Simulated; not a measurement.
**Na2Li: relaxing a made-up structure**

It takes space group P6/mmm (No. 191, hexagonal). Conventional cell: a = 5.658 Å, b = 5.658 Å, c = 3.338 Å, α = 90.00°, β = 90.00°, γ = 120.00°. Na has 5 Na at 3.27 to 3.34 Å and 6 Li at 3.67 Å nearest. Nearest to Li lie 2 Li at 3.34 Å and 12 Na at 3.67 Å. Farther neighbours are not listed.

```xyz
3
Lattice="5.6577 0.0000 0.0000 -2.8288 4.8997 0.0000 0.0000 0.0000 3.3377" Properties=species:S:1:pos:R:3 pbc="T T T"
Na    2.8288    1.6332    1.6688
Na    0.0000    3.2665    1.6688
Li    0.0000    0.0000    0.0000
```

```yaml
method: DFT, PBEsol, plane-wave PAW, files of the set soft_1, scalar-relativistic, no spin, cell and ions relaxed at zero pressure; PAW set soft_1
program: unnamed code
settings: cutoff 420 eV, 3×3×5 k-mesh, Fermi-Dirac occupations, smearing width 0.05 eV, PAW set soft 1
cost: 1 run, 8 s in all on 4 threads of Intel Xeon 6975P-C (Granite Rapids), shared host (the runs of this entry)
space_group_relaxed: P6/mmm
conventional_cell: a = 5.658, b = 5.658, c = 3.338 Å; α = 90.0°, β = 90.0°, γ = 120.0°
volume_per_atom: 30.84 Å³ (guess 164.36)
```

Na2Li relaxes to P6/mmm with a = 5.658, b = 5.658 and c = 3.338 Å. The guessed volume was 433 % too large.

[Logs are printed without paths, hosts, clocks, repeated set-up lines and the standing remarks that a program may print on its own settings, such as how far it seeks lower states.]

[Hosts, paths, dates, database ids (printed as entryN), source tags and the programs' standing remarks are cut or masked in the printed files.]
